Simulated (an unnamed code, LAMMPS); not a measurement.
# Charge trapping in a frame of Zn2+ PF6- in dimethyl carbonate and dimethyl sulfoxide from 300 K (135 atoms), part 2 of 4

Does an extra electron or hole in a frame of Zn2+ PF6- in dimethyl carbonate and dimethyl sulfoxide from 300 K (135 atoms) stay spread out, or do the atoms trap it?

unnamed code; Kohn-Sham DFT, PBE+D4, PAW (set soft_2), plane waves.

The cell: 27 C, 21 O, 66 H, 6 S, 2 P, 12 F and 1 Zn. The network of contacts between molecules at the start is that of the classical potential that made the cell. Sampling is at Γ alone, for a cell whose shortest periodic width is 12 Å. The liquid is relaxed first.

So far. Step 2 (Single point at the start): The r.m.s. force at the start is 0.93 eV/Å. Step 3 (Relaxation): The relaxation converged after 45 steps, 8.42 eV below its start, with a largest force component of 0.049 eV/Å.

## Step 4: Single point at the relaxed geometry

One more single point at the end of the walk gives the fuller output and checks the residual forces.

input.yaml

```yaml
crystal:
  lattice:
    - [11.7547, 0.0, 0.0]
    - [0.0, 11.7547, 0.0]
    - [0.0, 0.0, 11.7547]
  atoms:
    - { symbol: C, position: [0.50239, 0.44686, 0.10252] }
    - { symbol: O, position: [0.44375, 0.50597, 0.19375] }
    - { symbol: C, position: [0.51181, 0.55927, 0.2687] }
    - { symbol: O, position: [0.61506, 0.56605, 0.26351] }
    - { symbol: O, position: [0.44489, 0.60463, 0.34954] }
    - { symbol: C, position: [0.50508, 0.66984, 0.43527] }
    [... 123 atom lines left out ...]
    - { symbol: F, position: [0.9974, 0.95932, 0.76423] }
    - { symbol: F, position: [0.94931, 0.10884, 0.88431] }
    - { symbol: F, position: [0.86789, 0.93095, 0.91036] }
    - { symbol: F, position: [0.99917, 0.99903, 0.04067] }
    - { symbol: F, position: [0.04751, 0.84994, 0.92077] }
    - { symbol: Zn, position: [0.06826, 0.80668, 0.34435] }
kpoints:
  mp_grid: { grid: [1, 1, 1] }
hamiltonian:
  xc: pbe
  dispersion: d4
scf:
  occupations: { method: fixed }
output:
  forces: true
  stress: true
  populations: true
  dos:
    method: { smearing: { sigma: 0.15 } }
    de: 0.1
    projected: { site_lists: { C: [C], F: [F], H: [H], O: [O], P: [P] } }
  eigenvalues: true
  write_density: true
  write_potential: true
  volumetric_format: npy
  elf: true
```

The run is started by

```bash
dft run input.yaml --threads 4 --pin off --max-ram 12288MiB --backend cpu --events-out ev --progress --plain --runs-dir out
```

Numbers of over 12 decimals in the logs are rounded to 6 here.

The program printed:

```text
[...]
Crystal: 135 atoms, lattice volume = 1624.182 Å³
Basis set: ecut = 420 eV, 31559 PW (Γ), exchange–correlation on 160×160×160 points (8 copies of the dense FFT grid, shifted against one another)
Bands: 356, of which v1, the nominal top of the filled ones, is band 221 counted from 1 (220 counted from 0)
Symmetry: 1 space group operations
[...]
k-points: 1
[...]
SCF iter   1: F=—  HF=-39693.943075 eV  |F-HF|=—  |Δ(HF+E_count)|=         —  Δρ=5.29e-3  dr2=5.89e-1  ethr=1.77e-3  ⟨swp⟩=5.0  Hψ=1376  notcnv=0  defer=132
[...]
SCF iter  10: F=-39693.804353 eV  HF=-39693.804353 eV  |F-HF|=5.32e-8  |Δ(HF+E_count)|=   1.25e-8  Δρ=2.27e-6  dr2=8.19e-8  ethr=2.26e-11  ⟨swp⟩=26.0  Hψ=4035  notcnv=0
SCF 1 converged in 10 iterations: F = -39693.804353 eV  dr2 = 8.19e-8
[...]
WARN: The input density's exchange-correlation potential varies sharply where the density is thin. Do not read a vacuum level from v_tot or v_xc, or from such a field of the output density. On a cell that repeats whose density bears no net charge and no dipole along the vacuum's axis use v_es (v_loc + v_h of the components); [...]
SCF converged after 10 iterations
Free energy (F): -39693.804353 eV
[...]
Internal energy: -39693.804353 eV  (E = F + TS)
E sigma→0 (E₀):  -39693.804353 eV
Fermi energy:    -0.191980 eV
[...]
--- Forces (eV/Å), atoms counted from 1 ---
  atom   1  C      0.00065056     0.00046853     0.00197339
  atom   2  O      0.00868251    -0.00469938     0.00914424
  atom   3  C      0.00757268     0.02373102    -0.03194221
  atom   4  O     -0.00714066    -0.00995632     0.01197793
  atom   5  O      0.00455329    -0.00650880     0.00805925
  atom   6  C     -0.00776358    -0.00307963    -0.00673042
  atom   7  H     -0.00191208     0.00116672    -0.00110011
  atom   8  H     -0.00130534     0.00044230     0.00130386
  atom   9  H      0.00119427     0.00127085     0.00040686
  atom  10  H     -0.00141456     0.00035563     0.00195882
  atom  11  H      0.00053291     0.00093137     0.00108677
  atom  12  H      0.00131675     0.00015466    -0.00108646
  atom  13  C      0.01733046    -0.03187586    -0.00372138
  atom  14  O      0.00401271     0.00625399    -0.03382329
[...]
atom 134  F     -0.00364534     0.00841930     0.00264512
  atom 135  Zn    -0.00485234     0.00243156     0.01406969
  max |Σ_I F_I| component: 1.78e-4 eV/Å
--- Stress (GPa, compression-positive) ---
       -0.249213      -0.071690       0.092175
       -0.071691      -0.271836       0.015092
        0.092175       0.015092      -0.325793
  P = ⅓ Tr σ = -0.2823 GPa (-2.823 kbar)
--- Band table (eV) ---
[...]
--- Löwdin populations: 135 sites ---
  site symbol       q [e]
     0      C      4.2370
     1      O      6.2835
     2      C      3.2961
[...]
134     Zn     10.4977
  spilling = 0.014559 (of n_electrons = 442.000000)
```

Run time: 50 s. Hardware: 4 threads of Intel Xeon at 2.80GHz (Skylake/Cascade Lake), shared host; peak memory 2.1 GiB.

The program notes that the exchange-correlation potential is rough where the density is thin.

Read from the output:

* free energy: -39693.8044 eV
* free energy per atom: -294.0282 eV/atom
* SCF cycles: 10
* pressure: -0.2823 GPa
* r.m.s. force component: 0.00828 eV/Å
* longest force: 0.06705 eV/Å
* Fermi energy: -0.192 eV
* gap (highest filled to lowest empty level): 3.562 eV
* spilling of the projection: 0.01456

Löwdin charges by element and coordination (they lack the spilled electrons, 0.048 e an atom on average):

```csv
element,coordination,atoms,mean charge (e),spread,least,most
C,all,27,-0.212,0.469,-0.597,0.728
C,3,5,0.714,0.01,0.701,0.728
C,4,22,-0.422,0.176,-0.597,-0.222
F,all,12,-0.478,0.0029,-0.483,-0.474
H,all,66,0.218,0.0142,0.189,0.249
O,all,21,-0.472,0.235,-0.844,-0.248
O,1,7,-0.556,0.154,-0.805,-0.444
O,2,14,-0.430,0.256,-0.844,-0.248
P,all,2,2.42,0.0018,2.42,2.42
S,all,6,1.18,0.0129,1.17,1.21
Zn,all,1,1.50,0,1.50,1.50
```

Density of states as counts of states in windows of 1 eV (from the Fermi level), total and the larger projections:

```csv
from (eV),to (eV),total,C p,O p,F p,H s,C s
-14,-13,10.6,0.6,3.6,0.0,1.8,4.2
-13,-12,11.4,0.1,0.1,0.0,3.6,6.0
-12,-11,10.3,0.6,1.6,0.0,3.1,4.4
-11,-10,10.0,0.8,0.7,2.3,1.3,1.1
-10,-9,7.0,1.2,0.7,0.0,1.5,1.2
-9,-8,14.2,3.9,4.6,0.0,2.2,1.6
-8,-7,29.3,5.7,7.4,9.1,1.4,0.2
-7,-6,32.3,10.5,9.5,0.4,4.0,0.3
-6,-5,70.4,23.6,11.2,14.1,11.4,0.3
-5,-4,44.9,17.4,6.8,6.0,8.9,0.1
-4,-3,55.2,9.5,11.0,22.7,6.4,0.1
-3,-2,28.9,2.1,12.0,12.0,1.3,0.1
-2,-1,33.2,2.7,25.4,0.1,2.0,0.2
-1,0,5.3,0.5,3.0,0.0,0.2,0.1
0,1,1.3,0.1,0.8,0.0,0.1,0.0
1,3,0.0,0.0,0.0,0.0,0.0,0.0
3,4,2.2,0.1,0.3,0.0,0.2,0.0
4,5,21.5,4.3,3.2,0.1,2.5,1.5
```

With fixed occupations the program's Fermi level is the highest filled level; weight inside the gap is the broadening of levels at its edges.

Between -26 and -14 eV lie 78 more states.

Not all projections were asked for or kept, so they needn't add up to the total.

The levels nearest the highest filled one (over half full), pooled over k-points and spins:

```csv
level less the highest filled one (eV),occupation
-1.15,2
-1.07,2
-1.00,2
-0.910,2
-0.0288,2
0,2
3.56,0
4.16,0
4.28,0
4.36,0
4.50,0
4.57,0
```

ELF in the bc plane at fractional x = 0.435, with atoms of O and H and C and F within 0.2 Å of it. It is the smooth field of the valence electrons, not physical close to the nuclei.

Ten even steps from '0' (0.00 × 1e-1) to '9' (9.98 × 1e-1), each cell a mean:
```
000000000001354200000000000232100
000122100000000011000110000000000
003799621000001465200110000000000
006999953310002577510000000002430
005999865530001467522222100027984
001466543310000133346777400038996
000024653100146653267578510015874
001477577300378775147787300000110
001688567400267885114653100000000
100255544310025653000000000001333
200001235430001110000135630003555
310014766762000000002699982002454
100037864751000000002699993000112
000014666633452002443357751000110
300000124556772016887642110027997
520000269986430015765762000038999
665100499996100011467862000036777
999500169983003664223320001135316
999400002210016876631000011136657
674100000000014766862000000014554
110000000001223466752000000000110
000000000002577631110000000000000
000000000004899972000000002454200
000000000005999961000000002687410
```
Columns run along b (11.8 Å), rows up along c (11.8 Å). Atoms in or near the plane, at fractional coordinates: O at (0.51, 0.19), O at (0.60, 0.35), H at (0.43, 0.04), H at (0.71, 0.49), O at (0.24, 0.48), O at (0.19, 0.66), H at (0.27, 0.31), H at (0.14, 0.82), C at (0.94, 0.26), H at (0.93, 0.36), F at (0.65, 0.72).

Valence density in the bc plane at fractional x = 0.435, with atoms of O and H and C and F within 0.2 Å of it. It is the smooth field of the valence electrons, not physical close to the nuclei.

Ten steps, logarithmic in the rise over the least value, from '0' (0 e/Å³) to '9' (11 e/Å³), each cell a mean:
```
000000000000011100000000000000000
000000000000000111000000000000000
000011100000001344211100000000000
000244321000002466421100000000000
001255432100002455432221000000000
000134432100001234346763100000110
000124553100124543358995200000000
000147875200147874236874100000000
000147875210136763112331000000000
000124554210012321000000000000000
000002344320000000000011100000111
000002578631000000001234310000111
000003688741000000011345420000000
000001466532110000233344210000010
000000134543210002477642100001332
200000135543210013588741000013554
321000124542100112466531000124565
542000012210001344433210000124666
442000000000013687631000000124555
211000000000013688631000000012332
000000000000123455410000000000000
000000000000234432100000000000000
000000000000245421000000000000000
000000000000134310000000000000000
```
Columns run along b (11.8 Å), rows up along c (11.8 Å). Atoms in or near the plane, at fractional coordinates: O at (0.51, 0.19), O at (0.60, 0.35), H at (0.43, 0.04), H at (0.71, 0.49), O at (0.24, 0.48), O at (0.19, 0.66), H at (0.27, 0.31), H at (0.14, 0.82), C at (0.94, 0.26), H at (0.93, 0.36), F at (0.65, 0.72).

Filled and empty levels are parted by 3.56 eV (at Γ alone); a semilocal functional tends to put such gaps too low. In a disordered cell it changes from sample to sample and from frame to frame. Mean Löwdin charges: C -0.21, F -0.48, H +0.22, O -0.47, P +2.42, S +1.18 e (they miss 1.5 % of the electrons, so they add up to more than the cell's charge).

## Step 5: An extra electron, atoms held

The electron count changes by one with the atoms held: a vertical process, on a uniform background, with spin and a narrow Fermi–Dirac smearing. Its energy against the neutral cell hangs on the program's zero of potential.

input.yaml

```yaml
crystal:
  lattice:
    - [11.7547, 0.0, 0.0]
    - [0.0, 11.7547, 0.0]
    - [0.0, 0.0, 11.7547]
  atoms:
    [... the 135 atom lines of step 4 ...]
total_charge: -1
kpoints:
  mp_grid: { grid: [1, 1, 1] }
hamiltonian:
  xc: pbe
  dispersion: d4
scf:
  occupations: { method: fermi_dirac, width: 0.01 }
  lower_state_search: "off"
output:
  forces: true
  stress: true
  populations: true
  dos:
    method: { smearing: { sigma: 0.15 } }
    de: 0.1
    projected: { site_lists: { C: [C], F: [F], H: [H], O: [O], P: [P] } }
  eigenvalues: true
  write_density: true
  write_potential: true
  volumetric_format: npy
magnetization:
  spin_polarized: true
  initial_magnetization: 1
```

The program printed:

```text
[...]
Crystal: 135 atoms, lattice volume = 1624.182 Å³
Basis set: ecut = 420 eV, 31559 PW (Γ), exchange–correlation on 160×160×160 points (8 copies of the dense FFT grid, shifted against one another)
Bands: 357, of which v1, the nominal top of the filled ones, is band 222 counted from 1 (221 counted from 0)
Symmetry: 1 space group operations
[...]
k-points: 1
[... 15 lines on functional and potentials left out ...]
Starting moments: Σ|m| = 1 μB on 135 of 135 sites
[...]
SCF iter   1: F=—  HF=-39775.446810 eV  |F-HF|=—  |Δ(HF+E_count)|=         —  Δρ=5.96e-2 (↑5.92e-2 ↓5.96e-2)  dr2=2.53e2  dr2_m=5.30e-2  M=1.000 μB ∫|m|=1.044 μB  β_m=1.00  ethr=3.10e-3  ⟨swp⟩=6.0  Hψ=3364  notcnv=0  defer=158
[...]
spin=Collinear: Resta preconditioning applied to the charge; magnetization (m = ρ↑ − ρ↓) channel mixes plain (no charge-response kernel on spin).
SCF iter   2: F=—  HF=-39718.707741 eV  |F-HF|=—  |Δ(HF+E_count)|=         —  Δρ=3.46e-2 (↑3.45e-2 ↓3.46e-2)  dr2=7.94e1  dr2_m=6.10e-3  M=1.000 μB ∫|m|=1.081 μB  β_m=0.30  ethr=3.10e-3  ⟨swp⟩=3.0  Hψ=1271  notcnv=0  defer=256
[...]
SCF iter   8: F=—  HF=-39690.224394 eV  |F-HF|=—  |Δ(HF+E_count)|=   5.11e-3  Δρ=3.20e-4 (↑3.20e-4 ↓2.97e-4)  dr2=4.30e-3  dr2_m=4.23e-4  M=0.998 μB ∫|m|=1.094 μB  β_m=0.30  ethr=4.81e-6  ⟨swp⟩=5.0  Hψ=761  notcnv=0  defer=258
[...]
spin-set hold released at iteration 8 (site moments contracting): the magnetisation degrees of freedom join the quasi-Newton model from the next iteration; the mixer history was flushed
SCF iter   9: F=—  HF=-39690.225419 eV  |F-HF|=—  |Δ(HF+E_count)|=   1.02e-3  Δρ=2.35e-4 (↑2.35e-4 ↓2.12e-4)  dr2=2.39e-3  dr2_m=2.56e-4  M=0.998 μB ∫|m|=1.095 μB  β_m=0.65  ethr=9.70e-7  ⟨swp⟩=2.5  Hψ=475  notcnv=0  defer=258
[...]
SCF iter  17: F=-39690.226885 eV  HF=-39690.226885 eV  |F-HF|=3.39e-9  |Δ(HF+E_count)|=   2.07e-8  Δρ=2.55e-7 (↑2.55e-7 ↓2.30e-7)  dr2=7.34e-9  dr2_m=1.09e-10  M=0.996 μB ∫|m|=1.101 μB  ethr=5.97e-12  ⟨swp⟩=7.5  Hψ=4175  notcnv=0
SCF 1 converged in 17 iterations: F = -39690.226885 eV  dr2 = 7.34e-9
[...]
SCF converged after 17 iterations
Magnetization: 0.9960 μB (221.9980 up, 221.0020 down)
Absolute magnetization: 1.0938 μB (∫|ρ↑−ρ↓|, with the PAW one-centre terms)
[...]
Per-site moments (μB) at R_I (Å): [(9.43566113957104e-5, 0.450712), (0.000262932, 0.554772), (0.000695471, 0.502349), (0.000465685, 0.502349), (0.000261237, 0.554356), [...]
Free energy (F): -39690.226885 eV
[...]
Internal energy: -39690.226594 eV  (E = F + TS)
E sigma→0 (E₀):  -39690.226740 eV
Entropy (-TS):   -0.000291 eV (-0.002 meV/atom)
Fermi energy:    3.944060 eV
[...]
--- Forces (eV/Å), atoms counted from 1 ---
  atom   1  C     -0.03334917     0.04274569     0.05775336
  atom   2  O      0.03392890    -0.06498055    -0.06187723
  atom   3  C     -0.08543901     0.10241723     0.08435928
  atom   4  O      0.05244141    -0.04362952    -0.02276742
  atom   5  O      0.07630928    -0.07409315    -0.02161237
  atom   6  C     -0.03102097     0.02865242    -0.02273221
  atom   7  H      0.00546581     0.00010643    -0.00689792
  atom   8  H      0.00452417    -0.00194885     0.00509983
  atom   9  H     -0.00631265     0.00527602     0.01138288
  atom  10  H     -0.03684653    -0.00790896    -0.01437438
  atom  11  H      0.01245716    -0.00533316    -0.00934369
  atom  12  H      0.00714537    -0.01211223    -0.00119956
  atom  13  C      0.03431413    -0.04843302     0.00241570
  atom  14  O     -0.03545498    -0.00080085    -0.06372623
[...]
atom 134  F     -0.05817442     0.08189568    -0.03548793
  atom 135  Zn     0.24236174    -0.13238822    -0.14090045
  max |Σ_I F_I| component: 2.35e-5 eV/Å
--- Stress (GPa, compression-positive) ---
        0.048962      -0.119560       0.072410
       -0.119560       0.102070      -0.016248
        0.072410      -0.016248      -0.120692
  P = ⅓ Tr σ = 0.0101 GPa (0.101 kbar)
--- Band table (eV) ---
[...]
--- Löwdin populations: 135 sites ---
  site symbol       q [e]    m [muB]
     0      C      4.2397     0.0005
     1      O      6.2811     0.0003
     2      C      3.2996     0.0022
[...]
134     Zn     10.6526     0.1719
  spilling = 0.014720 (of n_electrons = 443.000000)
```

Elapsed: 91 s, on 4 threads; peak memory 3.4 GiB.

An extra electron, atoms held: the energy stands 3.58 eV above that of the reference, with a moment of 1.00 μB.

The levels nearest the highest filled one (over half full), pooled over k-points and spins:

```csv
level less the highest filled one (eV),occupation
-4.29,1
-4.15,1
-4.14,1
0,0.998
0.124,0.002
0.179,0
0.255,0
0.496,0
```

Spin density in the bc plane at fractional x = 0.435, with atoms of O and H and C and F within 0.2 Å of it.

Values in units of 1e-3 e/Å³, 13 rows by 16 columns, each cell a mean:
```
 0.5  0.3  0.1  0.1  0.1  0.1  0.1  0.0  0.0  0.0  0.0  0.2  0.4  1.0  1.2  0.8
 0.4  0.3  0.1  0.0  0.0  0.0  0.0  0.0  0.0  0.0  0.0  0.1  0.3  0.4  0.6  0.5
 0.2  0.1  0.1  0.1  0.0  0.0  0.0  0.0  0.0  0.0  0.1  0.1  0.1  0.2  0.3  0.3
 0.1  0.0  0.0  0.0  0.0  0.0  0.0  0.1  0.0  0.1  1.0  0.1  0.0  0.0  0.1  0.1
 0.0  0.0  0.0  0.1  0.0  0.1  0.0  0.2  0.0  0.0  0.1  0.0  0.0  0.0  0.0  0.0
 0.0  0.0  0.0  0.0  0.0  0.1  0.1  0.0  0.0  0.0  0.1  0.1  0.0  0.0  0.0  0.0
 0.0  0.0  0.0  0.0  0.3  0.0  0.0  0.0  0.0  0.0  0.0  0.0  0.0  0.0  0.1  0.0
 0.0  0.0  0.0  0.0  0.0  0.0  0.1  0.0  0.0  0.3  0.0  0.2  0.2  0.1  0.0  0.0
 0.4  0.1  0.0  0.0  0.0  0.0  0.0  0.0  0.0  0.6  0.0  0.1  0.0  0.0  0.1  0.9
 2.0  0.3  0.0  0.0  0.0  0.0  0.0  0.0  0.0  0.0  0.0  0.1  1.1  2.0 -1.2  0.2
 0.2  0.0  0.0  0.0  0.0  0.0  0.0  0.1  0.5  0.0  0.0  0.4  2.2  3.7  0.3 -0.4
 0.2  0.1  0.0  0.0  0.0  0.0  0.0  0.0  0.1  0.0  0.0  0.1  0.3  0.4  0.3  0.4
 0.4  0.2  0.1  0.1  0.1  0.1  0.0  0.0  0.0  0.0  0.0  0.1  0.3  1.0  1.5  0.9
```
Columns run along b (11.8 Å), rows up along c (11.8 Å). Atoms in or near the plane, at fractional coordinates: O at (0.51, 0.19), O at (0.60, 0.35), H at (0.43, 0.04), H at (0.71, 0.49), O at (0.24, 0.48), O at (0.19, 0.66), H at (0.27, 0.31), H at (0.14, 0.82), C at (0.94, 0.26), H at (0.93, 0.36), F at (0.65, 0.72).

[end of part 2 of 4]

[Logs are printed without paths, hosts, clocks, repeated set-up lines and the standing remarks that a program may print on its own settings, such as how far it seeks lower states.]

[Hosts, paths, dates, database ids (printed as entryN), source tags and the programs' standing remarks are cut or masked in the printed files.]
